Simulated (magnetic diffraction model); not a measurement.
# Solving a magnetic structure from powder neutron data: ZnCrSiS5

Space group P1 (no. 1), a = 6.6130 Å, b = 6.6440 Å, c = 8.7540 Å, α = 108.17°, β = 108.88°, γ = 97.06°.

```csv
site,atom,x,y,z
1a,Zn,3/4,0.8710,0.2754
1a,Zn,0.2663,0.1374,0.7556
1a,Cr,0.0025,0.4933,0.0112
1a,Cr,0.9926,0.5033,0.5182
1a,S,0.0832,0.4277,0.7668
1a,S,0.9130,0.5476,0.2620
1a,S,0.6834,0.1912,0.8628
1a,S,0.3487,0.7612,0.6406
1a,S,0.3178,0.8100,0.1701
1a,S,0.6638,0.2226,0.3862
1a,S,0.1549,0.1768,0.4241
1a,S,0.2353,0.2395,0.0715
1a,S,0.8535,0.8164,0.6177
1a,S,0.7732,0.7447,0.9676
1a,Si,0.3252,0.1282,0.2615
1a,Si,0.6879,0.8634,0.7683
```

The compound is invented for this exercise: a known structure type with other elements, its cell scaled to their sizes and not relaxed.

Only Cr is taken to order (form factors of Cr4+); orders and moment sizes are assumed, and not adapted to the symmetry. Radiation: neutrons of λ = 2.567 Å, 5° to 35°; isotropic B of 0.59 Å² (Zn), 0.72 Å² (Cr), 0.87 Å² (S) and 0.71 Å² (Si). Simulated constant-wavelength pattern: nuclear and magnetic terms add, the magnetic one as |2.695 fm × Σ f S⊥ exp(2πi Q·r) exp(−B s²)|², summed over all Q at one angle with the factor 1/(sin²θ cos θ). For collinear order S is the moment m, which repeats by lattice and centring translations R with the sign exp(−2πi k·R). Free-ion form factors, Sears's scattering lengths of 1992, no absorption; a label names one of the reflections at its angle. The strongest nuclear line in the range is 100, and lines under 0.2 are left out.

Above the ordering temperature:

```
2θ (°)     index      I
 19.24   (0 0 1)    0.8
 24.24   (0 1 0)   80.9
 24.45   (1 0 0)  100.0
 24.66  (1 0 -1)   14.7
 24.69  (0 1 -1)    5.8
 29.95  (1 -1 0)    1.9
 34.01  (1 1 -1)   14.9
```

Below it (cell unchanged):

```tsv
2θ (°)	I
19.24	293.7
24.24	80.9
24.45	100.2
24.66	186.1
24.69	37.4
29.95	2.1
34.01	61.9
```

**Question.** Find the propagation vector, then choose among these models:
A. collinear moments along [010], 1.74 μB on Cr; signs + at (0.0025, 0.4933, 0.0112), − at (0.9926, 0.5033, 0.5182)
B. collinear moments along [010], 1.74 μB on Cr; signs + at (0.0025, 0.4933, 0.0112), + at (0.9926, 0.5033, 0.5182)
C. collinear moments along [100], 1.74 μB on Cr; signs + at (0.0025, 0.4933, 0.0112), − at (0.9926, 0.5033, 0.5182)
D. collinear moments along [100], 1.74 μB on Cr; signs + at (0.0025, 0.4933, 0.0112), + at (0.9926, 0.5033, 0.5182)

No line moves, and magnetic intensity falls on nuclear lines such as the one at 19.24°, so the magnetic cell equals the chemical primitive cell: k = 0.

Magnetic intensity, observed (below minus above) and for each model:

| 2θ (°) | index | observed | A | B | C | D |
| --- | --- | --- | --- | --- | --- | --- |
| 19.24 | (0 0 1) | 292.9 | 292.9 | 0.1 | 292.9 | 0.1 |
| 24.24 | (0 1 0) | <0.2 | <0.2 | 27.3 | 0.2 | 178.4 |
| 24.45 | (1 0 0) | 0.2 | 0.2 | 174.9 | <0.2 | 28.0 |
| 24.66 | (1 0 -1) | 171.4 | 171.4 | 0.5 | 29.9 | 0.1 |
| 24.69 | (0 1 -1) | 31.5 | 31.5 | <0.2 | 171.4 | <0.2 |
| 29.95 | (1 -1 0) | 0.2 | 0.2 | 49.0 | 0.2 | 48.5 |
| 34.01 | (1 1 -1) | 47.0 | 47.0 | <0.2 | 46.6 | <0.2 |

Model A matches.

The absence at (0 1 0) is telling: the sublattices cancel there.

The structure used: k = (0 0 0), collinear moments along [010], 1.74 μB on Cr; signs + at (0.0025, 0.4933, 0.0112), − at (0.9926, 0.5033, 0.5182).

[Logs are printed without paths, hosts, clocks, repeated set-up lines and the standing remarks that a program may print on its own settings, such as how far it seeks lower states.]
